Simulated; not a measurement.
Records of electronic-structure calculations.

```xyz
5
Lattice="4.130 0.000 0.000 0.000 4.130 0.000 0.000 0.000 4.130" Properties=species:S:1:pos:R:3 pbc="T T T" subject="SrZrO3 (model cell, started as cubic perovskite with Zr in the octahedra): the cell at rest" method="DFT PBEsol, scalar-relativistic, plane waves, PAW; PAW set soft_1" program="unnamed code" settings_of_one_run="cutoff 420 eV, 8×8×8 k-mesh, fixed occupations, PAW set soft 1" cost="3 runs, 7 s in all on 4 threads of Arm Neoverse V1, shared host (the runs of this entry)" notes="The structure was built from a prototype and need not be the compound’s stable phase. The PAW files were made for PBE and serve the other functionals too. The starting cell was built on a prototype and not taken from a measurement, so the phase need not exist." space_group_after_relaxation_within_0p01_a="Pm-3m" lattice_constant_a="4.130 Å" lattice_constant_b="4.130 Å" lattice_constant_c="4.130 Å" volume_per_atom="14.1 Å³" gap_on_the_k_mesh="3.31 eV"
Sr    0.000    0.000    0.000
Zr    2.065    2.065    2.065
O     2.065    2.065    0.000
O     2.065    0.000    2.065
O     0.000    2.065    2.065
```

[Logs are printed without paths, hosts, clocks, repeated set-up lines and the standing remarks that a program may print on its own settings, such as how far it seeks lower states.]

[Hosts, paths, dates, database ids (printed as entryN), source tags and the programs' standing remarks are cut or masked in the printed files.]
